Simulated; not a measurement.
# Interface layers in Ti/MgO/Ti, part 6 of 6

The clean Ti/MgO/Ti junction against two with a changed interface. Both electrodes are Ti hcp(0001); the barrier is MgO rock salt(111) (O and O faces). In the first transport cell, after relaxation, the nearest pair of electrode and barrier is Ti–O at 1.82 Å, along the normal, at the lower face and Ti–O at 1.81 Å, along the normal, at the upper one. Added layers are forced onto the same net, whatever their own spacing. All share a net of side 2.93 Å, which strains the lower electrode by +0.0 % and the barrier by -2.5 %, against typed lattice constants near PBE's. The first steps treat the bulk electrodes alone.

PBE DFT, plane waves, PAW files (the session's first sound run).

So far, transmission at the Fermi level (a spin, zone mean): step 4 (the open system: T(E), inserted clean, atomic planes in the barrier 7) 8.8e-5; step 5 (conductance, inserted clean, atomic planes in the barrier 7) 1.3e-4; step 7 (transmission over a wide range of energy, inserted 1 monolayer of Ag at the …) 5.3e-5; step 8 (conductance on a fine mesh, inserted 1 monolayer of Ag at the left face, gap …) 6.6e-5.

## Step 9: Relaxing the interfaces, 16 atoms, inserted 1 monolayer of Mg at the left face

This step: PBE DFT, plane waves, PAW files.

System of this step: Ti/1 monolayer of Mg/MgO/Ti. The cell holds 16 atoms: 8 Ti, 4 Mg and 4 O. Its edges and angles: a = 2.930 Å, b = 2.930 Å, c = 44.420 Å, α = 90.0°, β = 90.0°, γ = 120.0°. Vacuum lies along c.

The new interface needs a relaxation of its own, since bond lengths at the faces set the dipole and the overlap. A short slab in vacuum serves: only the barrier and the layers next to it are taken over, and later cells can add or drop layers in the barrier's middle. The dipole correction removes the field that unlike faces would set up across the vacuum.

Contents of input.yaml:

```yaml
crystal:
  lattice:
    - [2.93, 0.0, 0.0]
    - [-1.465, 2.5374544331, 0.0]
    - [0.0, 0.0, 44.4200590449]
  atoms:
    - { symbol: Ti, position: [0.0, 0.0, 0.1800988151] }
    - { symbol: Ti, position: [0.33333333, 0.66666667, 0.2324400332] }
    - { symbol: Ti, position: [0.0, 0.0, 0.2847812514] }
    - { symbol: Ti, position: [0.33333333, 0.66666667, 0.3371224695] }
    - { symbol: Mg, position: [0.66666667, 0.33333333, 0.3945266125] }
    - { symbol: O, position: [0.66666667, 0.33333333, 0.4422527985] }
    - { symbol: Mg, position: [0.0, 0.0, 0.4703563317] }
    - { symbol: O, position: [0.33333333, 0.66666667, 0.4984598649] }
    - { symbol: Mg, position: [0.66666667, 0.33333333, 0.5265633981] }
    - { symbol: O, position: [0.0, 0.0, 0.5546669313] }
    - { symbol: Mg, position: [0.33333333, 0.66666667, 0.5827704645] }
    - { symbol: O, position: [0.66666667, 0.33333333, 0.6108739977] }
    - { symbol: Ti, position: [0.66666667, 0.33333333, 0.6628775305] }
    - { symbol: Ti, position: [0.33333333, 0.66666667, 0.7152187486] }
    - { symbol: Ti, position: [0.66666667, 0.33333333, 0.7675599668] }
    - { symbol: Ti, position: [0.33333333, 0.66666667, 0.8199011849] }
kpoints:
  mp_grid: { grid: [12, 12, 1] }
scf:
  occupations: { method: fermi_dirac, width: 0.1 }
  max_iter: 150
hamiltonian:
  xc: pbe
efield:
  axis: 3
  dipole_correction: true
relax:
  f_tol: 0.04
  max_steps: 60
output:
  forces: true
```

Run with:

```sh
$ dft run input.yaml --threads 4 --pin off --max-ram 12288MiB --backend cpu --events-out ev --progress --plain --runs-dir out
```

Numbers of over 12 decimals in the logs are rounded to 6 here.

The program printed:

```text
[...]
Crystal: 16 atoms, lattice volume = 330.252 Å³
Basis set: ecut = 420 eV, 6401 PW (Γ), exchange–correlation on 40×40×600 points (8 copies of the dense FFT grid, shifted against one another)
Bands: 96, of which v1, the nominal top of the filled ones, is band 80 counted from 1 (79 counted from 0)
Symmetry: 6 space group operations
[...]
- { symbol: O, position: [2.894914134585371e-19, 5.789828269170736e-19, 0.555561] }
    - { symbol: Mg, position: [0.333333, 0.666667, 0.581275] }
    - { symbol: O, position: [0.666667, 0.333333, 0.609392] }
    - { symbol: Ti, position: [0.666667, 0.333333, 0.649373] }
    - { symbol: Ti, position: [0.333333, 0.666667, 0.701848] }
    - { symbol: Ti, position: [0.666667, 0.333333, 0.755791] }
    - { symbol: Ti, position: [0.333333, 0.666667, 0.804863] }
[key lines of the parts left out:]
SCF converged after 6 iterations
Free energy (F): -29969.611255 eV
Fermi energy:    6.343838 eV
Dipole field:    D = -0.000233 V/Å  (p = -0.000426 e·Å, saw-weighted, corrected)
Work function:   Φ+ = 4.4051 eV   Φ− = 4.3947 eV
```

It took 91 s on 4 threads of Arm Neoverse V2, shared host; peak memory 1.2 GiB.

The steps of the relaxation:

| step | energy less that of the first step (eV) | largest force component (eV/Å) |
| --- | --- | --- |
| 1 | 0.0000 | 3.7896 |
| 2 | -1.2934 | 3.1956 |
| 3 | -1.7788 | 3.2372 |
| 4 | -2.1881 | 0.3649 |
| 5 | -2.3234 | 0.2182 |
| 6 | -2.3765 | 0.2972 |
| 7 | -2.3878 | 0.0341 |
| 8 | -2.3878 | 0.0337 |

The run keeps the 6 symmetry operations that it works with, so distortions that break them were not tested.

The atoms that moved most (Å):

```csv
atom,dx,dy,dz,length
Ti16,0.000,0.000,-0.668,0.668
Ti13,0.000,0.000,-0.600,0.600
Ti14,0.000,0.000,-0.594,0.594
Ti1,0.000,0.000,0.586,0.586
Ti15,0.000,0.000,-0.523,0.523
Ti3,0.000,0.000,0.517,0.517
Ti4,0.000,0.000,0.442,0.442
Ti2,0.000,0.000,0.439,0.439
```

The largest force component on a free atom ends at 0.034 eV/Å. At one or more of this run's solves the program warned of density in the dipole ramp over its bound, where dipole, forces and levels can be off.

## Step 10: Transmission over a wide range of energy, inserted 1 monolayer of Mg at the left face, gap between the electrodes 13.43 Å

This step: PBE DFT, plane waves, PAW files; ballistic transmission by layer matching between semi-infinite leads.

System of this step: Ti/1 monolayer of Mg/MgO/Ti. The cell holds 30 atoms: 22 Ti, 4 Mg and 4 O. Cell: a = 2.930 Å, b = 2.930 Å, c = 74.011 Å, α = 90.0°, β = 90.0°, γ = 120.0°. Regions: left electrode, 11 atoms (11 Ti); barrier, 8 atoms (4 Mg and 4 O); right electrode, 11 atoms (11 Ti). Vacuum lies along c.

A wide window again for the changed junction, to set beside the clean one.

Contents of input.yaml:

```yaml
crystal:
  lattice:
    - [2.93, 0.0, 0.0]
    - [-1.465, 2.5374544331, 0.0]
    - [0.0, 0.0, 74.0113037962]
  atoms:
    - { symbol: Ti, position: [0.33333333, 0.66666667, 0.0945801471] }
    - { symbol: Ti, position: [0.0, 0.0, 0.1261084196] }
    - { symbol: Ti, position: [0.33333333, 0.66666667, 0.1576366921] }
    - { symbol: Ti, position: [0.0, 0.0, 0.1891649646] }
    - { symbol: Ti, position: [0.33333333, 0.66666667, 0.2206932371] }
    - { symbol: Ti, position: [0.0, 0.0, 0.2522215096] }
    - { symbol: Ti, position: [0.33333333, 0.66666667, 0.2837497821] }
    - { symbol: Ti, position: [0.0, 0.0, 0.3152780546] }
    - { symbol: Ti, position: [0.33333333, 0.66666667, 0.3468063271] }
    - { symbol: Ti, position: [0.0, 0.0, 0.3783345996] }
    - { symbol: Ti, position: [0.33333333, 0.66666667, 0.4087389265] }
    - { symbol: Mg, position: [0.66666667, 0.33333333, 0.4429460195] }
    - { symbol: O, position: [0.66666667, 0.33333333, 0.4676602889] }
    - { symbol: Mg, position: [0.0, 0.0, 0.4820060122] }
    - { symbol: O, position: [0.33333333, 0.66666667, 0.5002808401] }
    - { symbol: Mg, position: [0.66666667, 0.33333333, 0.5156321587] }
    - { symbol: O, position: [0.0, 0.0, 0.53386667] }
    - { symbol: Mg, position: [0.33333333, 0.66666667, 0.5492996161] }
    - { symbol: O, position: [0.66666667, 0.33333333, 0.5661751798] }
    - { symbol: Ti, position: [0.66666667, 0.33333333, 0.5901711937] }
    - { symbol: Ti, position: [0.33333333, 0.66666667, 0.6216654004] }
    - { symbol: Ti, position: [0.66666667, 0.33333333, 0.6531936729] }
    - { symbol: Ti, position: [0.33333333, 0.66666667, 0.6847219454] }
    - { symbol: Ti, position: [0.66666667, 0.33333333, 0.7162502179] }
    - { symbol: Ti, position: [0.33333333, 0.66666667, 0.7477784904] }
    - { symbol: Ti, position: [0.66666667, 0.33333333, 0.7793067629] }
    - { symbol: Ti, position: [0.33333333, 0.66666667, 0.8108350354] }
    - { symbol: Ti, position: [0.66666667, 0.33333333, 0.8423633079] }
    - { symbol: Ti, position: [0.33333333, 0.66666667, 0.8738915804] }
    - { symbol: Ti, position: [0.66666667, 0.33333333, 0.9054198529] }
kpoints:
  mp_grid: { grid: [12, 12, 1] }
scf:
  occupations: { method: fermi_dirac, width: 0.1 }
  max_iter: 150
hamiltonian:
  xc: pbe
output:
  transmission:
    kmesh: [18, 18]
    e_range: [-3, 3]
    de: 0.1
    leads: [[4, 6], [24, 26]]
  dos: { projected: true, e_range: [-6, 5], de: 0.05 }
  write_potential: true
  write_density: true
  volumetric_format: npy
```

The program printed:

```text
[...]
Crystal: 30 atoms, lattice volume = 550.255 Å³
Basis set: ecut = 420 eV, 10651 PW (Γ)
Bands: 197, of which v1, the nominal top of the filled ones, is band 164 counted from 1 (163 counted from 0)
Symmetry: 6 space group operations
[...]
k-points: 19 of 144 (time reversal used)
[...]
--- Transmission ---
  basis      : 61 plane waves across, 56 finite elements along
  points     : 37, standing for a mesh of 18 x 18
[...]
channels       : 5.925926e-1 a spin
[...]
slowest decay  : 0.0284 /Å at (0.2222, 0.2222)
[...]
channels       : 5.925926e-1 a spin
[...]
slowest decay  : 0.0302 /Å at (0.2222, 0.2222)
  junction   : crystal 0 to crystal 1, 18.20 to 51.15 Å
    transmission   : 1.382803e-5 a spin
[...]
[key lines of the parts left out:]
SCF converged after 13 iterations
Free energy (F): -64965.113760 eV
Fermi energy:    9.889792 eV
```

Elapsed: 3.2 min, on 4 threads; peak memory 3.6 GiB.

One spin. Transmission, zone mean against energy, zero at the Fermi level:

```csv
energy (eV),"transmission, zone mean"
-3.00,0.0292
-2.80,0.0948
-2.70,0.163
-2.50,0.0857
-2.40,0.0434
-2.20,0.0445
-2.10,0.0741
-2.00,0.0124
-1.90,0.00784
-1.70,0.0114
-1.50,0.00517
-1.40,6.1e-4
-1.20,2.4e-4
-1.10,1.2e-4
-0.90,7.1e-5
-0.70,1.2e-4
-0.60,1.2e-4
-0.40,4.7e-5
-0.20,8.6e-6
-0.10,9.8e-6
0.00,1.4e-5
0.10,2.2e-5
0.20,3.9e-5
0.40,8.3e-5
0.60,1.0e-4
0.70,1.2e-4
0.90,3.1e-5
1.10,2.4e-5
1.20,3.0e-5
1.40,3.2e-5
1.50,1.3e-5
1.70,6.1e-6
1.90,8.5e-6
2.00,1.2e-5
2.20,1.8e-5
2.40,4.8e-5
2.50,5.0e-5
2.70,3.2e-5
2.80,2.5e-5
3.00,3.3e-5
```

At the Fermi level the transmission is 1.4e-5, as a zone mean for one spin on this coarse mesh. In the worse lead the potential repeats within 53 meV, which the program flags as too much for a lead, so G carries that doubt.

## Step 11: Conductance, inserted 1 monolayer of Mg at the left face, gap between the electrodes 13.43 Å

The conductance of the changed junction, on the mesh and energies of the first conductance run.

input.yaml, as its differences from that of step 10:

```diff
@@ -45,9 +45,5 @@
   transmission:
-    kmesh: [18, 18]
-    e_range: [-3, 3]
-    de: 0.1
+    kmesh: [36, 36]
+    e_range: [-0.26, 0.27]
+    de: 0.0375
     leads: [[4, 6], [24, 26]]
-  dos: { projected: true, e_range: [-6, 5], de: 0.05 }
-  write_potential: true
-  write_density: true
-  volumetric_format: npy
```

The program printed:

```text
[...]
Crystal: 30 atoms, lattice volume = 550.255 Å³
Basis set: ecut = 420 eV, 10651 PW (Γ)
Bands: 197, of which v1, the nominal top of the filled ones, is band 164 counted from 1 (163 counted from 0)
Symmetry: 6 space group operations
[...]
k-points: 19 of 144 (time reversal used)
[...]
channels       : 6.481481e-1 a spin
[...]
slowest decay  : 0.0082 /Å at (0.1389, 0.0833)
[...]
filled         : 35.3 meV under the level at which it is neutral
    channels       : 6.666667e-1 a spin
[...]
slowest decay  : 0.0241 /Å at (0.2222, 0.2222)
  junction   : crystal 0 to crystal 1, 18.20 to 51.15 Å
    transmission   : 1.573205e-5 a spin
[...]
resistance     : 6.1145e1 Ω µm² beyond half of each lead's own
[key lines of the parts left out:]
SCF converged after 13 iterations
Free energy (F): -64965.113760 eV
Fermi energy:    9.889792 eV
```

It took 4.2 min on 4 threads; peak memory 3.1 GiB; 15 min of CPU time.

One spin. Table of transmission, zone mean by energy, zero at the Fermi level:

```
energy (eV)  transmission, zone mean
     -0.260                   1.1e-5
     -0.223                   1.2e-5
     -0.185                   1.2e-5
     -0.147                   1.2e-5
     -0.110                   1.2e-5
     -0.072                   1.3e-5
     -0.035                   1.4e-5
      0.003                   1.6e-5
      0.040                   1.7e-5
      0.077                   1.8e-5
      0.115                   2.0e-5
      0.152                   2.7e-5
      0.190                   3.9e-5
      0.228                   4.3e-5
      0.265                   5.6e-5
```

G = 1.6e10 S/m² (1/G = 61.1 Ω µm²), 0.13 times the clean junction. The largest error estimate is 57 %, from the leads' potential steps. In the worse lead the potential repeats within 53 meV, which the program flags as too much for a lead, so G carries that doubt.

## Step 12: The runs side by side

This step: Conductance with and without an inserted layer.

No new run: the results side by side.

Ladder, by row:

```csv
level,run,G (S/m²),resistance beyond half of each lead's own (Ω µm²),core seconds
clean,converged,1.25e11,8.029,797.6
1 monolayer of Ag at the left face,converged,1.72e11,5.816,1005
1 monolayer of Mg at the left face,converged,1.64e10,61.15,904.7
```

## Step 13: A repeat with changed settings

This step: PBE DFT, plane waves, PAW files; ballistic transmission by layer matching between semi-infinite leads; changed: output.transmission.kpoints = null, output.transmission.kmesh = [1, 1].

System of this step: Ti/MgO/Ti. The cell holds 29 atoms: 22 Ti, 4 O and 3 Mg. Its edges and angles: a = 2.930 Å, b = 2.930 Å, c = 71.569 Å, α = 90.0°, β = 90.0°, γ = 120.0°. Regions: left electrode, 11 atoms (11 Ti); barrier, 7 atoms (4 O and 3 Mg); right electrode, 11 atoms (11 Ti). Vacuum lies along c.

This run repeats an earlier one, its twin (the spectrum run, 7 atomic planes between the electrodes, clean), with one setting changed (output.transmission.kmesh; files written aside). The setting was drawn as a possible misstep, on purpose. Where the input is shown as a difference, that is against the step before, not the twin.

Contents of input.yaml:

```yaml
crystal:
  lattice:
    - [2.93, 0.0, 0.0]
    - [-1.465, 2.5374544331, 0.0]
    - [0.0, 0.0, 71.5692673854]
  atoms:
    - { symbol: Ti, position: [0.33333333, 0.66666667, 0.0978073446] }
    - { symbol: Ti, position: [0.0, 0.0, 0.1304114028] }
    - { symbol: Ti, position: [0.33333333, 0.66666667, 0.1630154609] }
    - { symbol: Ti, position: [0.0, 0.0, 0.195619519] }
    - { symbol: Ti, position: [0.33333333, 0.66666667, 0.2282235772] }
    - { symbol: Ti, position: [0.0, 0.0, 0.2608276353] }
    - { symbol: Ti, position: [0.33333333, 0.66666667, 0.2934316934] }
    - { symbol: Ti, position: [0.0, 0.0, 0.3260357516] }
    - { symbol: Ti, position: [0.33333333, 0.66666667, 0.3586398097] }
    - { symbol: Ti, position: [0.0, 0.0, 0.3912438678] }
    - { symbol: Ti, position: [0.33333333, 0.66666667, 0.4239357581] }
    - { symbol: O, position: [0.33333333, 0.66666667, 0.4493007747] }
    - { symbol: Mg, position: [0.66666667, 0.33333333, 0.4653705552] }
    - { symbol: O, position: [0.0, 0.0, 0.4827130861] }
    - { symbol: Mg, position: [0.33333333, 0.66666667, 0.5000151632] }
    - { symbol: O, position: [0.66666667, 0.33333333, 0.5173196679] }
    - { symbol: Mg, position: [0.0, 0.0, 0.5346615751] }
    - { symbol: O, position: [0.33333333, 0.66666667, 0.5507251838] }
    - { symbol: Ti, position: [0.33333333, 0.66666667, 0.5760796222] }
    - { symbol: Ti, position: [0.0, 0.0, 0.6087561322] }
    - { symbol: Ti, position: [0.33333333, 0.66666667, 0.6413601903] }
    - { symbol: Ti, position: [0.0, 0.0, 0.6739642484] }
    - { symbol: Ti, position: [0.33333333, 0.66666667, 0.7065683066] }
    - { symbol: Ti, position: [0.0, 0.0, 0.7391723647] }
    - { symbol: Ti, position: [0.33333333, 0.66666667, 0.7717764228] }
    - { symbol: Ti, position: [0.0, 0.0, 0.804380481] }
    - { symbol: Ti, position: [0.33333333, 0.66666667, 0.8369845391] }
    - { symbol: Ti, position: [0.0, 0.0, 0.8695885972] }
    - { symbol: Ti, position: [0.33333333, 0.66666667, 0.9021926554] }
kpoints:
  mp_grid: { grid: [12, 12, 1] }
scf:
  occupations: { method: fermi_dirac, width: 0.1 }
  max_iter: 150
hamiltonian:
  xc: pbe
output:
  transmission:
    kmesh: [1, 1]
    e_range: [-2, 3]
    de: 0.1
    leads: [[4, 6], [23, 25]]
  dos: { projected: true, e_range: [-6, 5], de: 0.05 }
  write_potential: true
  write_density: true
  volumetric_format: npy
```

The program printed:

```text
[...]
Crystal: 29 atoms, lattice volume = 532.099 Å³
Basis set: ecut = 420 eV, 10271 PW (Γ)
Bands: 191, of which v1, the nominal top of the filled ones, is band 159 counted from 1 (158 counted from 0)
Symmetry: 6 space group operations
[...]
k-points: 19 of 144 (time reversal used)
[...]
SCF iter   1: F=—  HF=-63042.546343 eV  |F-HF|=—  |Δ(HF+E_count)|=         —  Δρ=1.90e-2  dr2=2.26e2  ethr=1.77e-3  ⟨swp⟩=9.0  Hψ=15460  notcnv=0
[...]
SCF iter  10: F=-63042.175017 eV  HF=-63042.175017 eV  |F-HF|=2.40e-8  |Δ(HF+E_count)|=   4.49e-8  Δρ=1.70e-6  dr2=3.57e-8  ethr=3.14e-11  ⟨swp⟩=3.1  Hψ=7363  notcnv=0
SCF 1 converged in 10 iterations: F = -63042.175017 eV  dr2 = 3.57e-8
[...]
transmission: 12 of 53 steps passed
transmission: 16 of 53 steps passed
[...]
transmission: 53 of 53 steps passed
[...]
SCF converged after 10 iterations
Free energy (F): -63042.175017 eV
[...]
Internal energy: -63041.222391 eV  (E = F + TS)
E sigma→0 (E₀):  -63041.698704 eV
Entropy (-TS):   -0.952627 eV (-32.849 meV/atom)
Fermi energy:    10.172208 eV
[...]
--- Band table (eV; the first three rows and the last of 19) ---
  k-point 0: bands = [... 155 lower, 10.7645, 10.7771, 10.7779, 10.8376, 10.8383, 10.8383, 10.8384, 10.8384, ... 28 higher]
  k-point 1: bands = [... 155 lower, 10.6148, 10.6467, 10.6468, 10.6589, 10.6590, 10.6938, 10.6943, 10.7415, ... 28 higher]
  k-point 2: bands = [... 155 lower, 10.2371, 10.2766, 10.2772, 10.3799, 10.3802, 10.4864, 10.4912, 10.5458, ... 28 higher]
  k-point 18: bands = [... 155 lower, 9.4911, 9.7329, 9.7355, 9.9396, 9.9437, 10.0092, 10.0100, 10.0350, ... 28 higher]
--- Transmission ---
  basis      : 61 plane waves across, 53 finite elements along
  points     : 1, standing for a mesh of 1 x 1
[...]
channels       : 2.000000e0 a spin
[...]
channels       : 2.000000e0 a spin
[...]
junction   : crystal 0 to crystal 1, 19.14 to 51.04 Å
    transmission   : 2.486972e-4 a spin
[...]
```

The job ended after 1.9 min (4 threads; peak memory 3.4 GiB).

Residual by cycle:

cycle, log10 residual and a bar from the least value:
```
        1        2.4 ##############################
        2        0.0 #######################
        3       -1.7 #################
        4       -2.8 ##############
        5       -3.8 ###########
        6       -4.7 ########
        7       -5.2 #######
        8       -6.2 ####
        9       -6.9 ##
       10       -7.4
```

The run finished. A setting was moved off its sound value on purpose, so it serves as a test and not as the result.

The fault put into the input: one point across the current (output.transmission.kmesh = [1, 1]).

The transmission at the Fermi level, both spins, is 5.0e-4 against 1.8e-4 in the twin: a factor of 2.8, at 0.65 times the CPU time.

Side by side:

```csv
quantity,this run,sound run,difference
"transmission at the Fermi level (a spin, zone mean)",2.487e-4,8.753e-5,1.6e-4
channels of the lower lead,2,0.59259,1.41
channels of the upper lead,2,0.59259,1.41
```

One result that differs is the channels of the lower lead, 2 against 0.593.

## Step 14: Summary of results

```
conductance, clean                              : 1.2e11 S/m²
conductance, 1 monolayer of Ag at the left face : 1.7e11 S/m²
conductance, 1 monolayer of Mg at the left face : 1.6e10 S/m²
```

**Reading.** With 1 monolayer of Ag at the left face the conductance is 1.4 times that of the clean junction, a change inside the error estimates. With 1 monolayer of Mg at the left face the conductance is 0.13 times that of the clean junction. For band edges and narrow resonances between the energies solved the program's estimate reaches 40 %, so such features can't be ruled out. The program's largest other error estimate on these conductances is 57 %, from the leads' potential steps, in the run that gave 1.6e10 S/m². In 1 of these 3 runs a lead's potential steps by more than 25 meV, which the program flags as too much. No spin-orbit coupling, phonons, disorder or image charges enter; the interfaces are ordered, one cell wide and lattice-matched by strain. Semilocal gaps are too small, which can bring a band edge of the barrier nearer to the Fermi level than it is.

[Logs are printed without paths, hosts, clocks, repeated set-up lines and the standing remarks that a program may print on its own settings, such as how far it seeks lower states.]

[Hosts, paths, dates, database ids (printed as entryN), source tags and the programs' standing remarks are cut or masked in the printed files.]
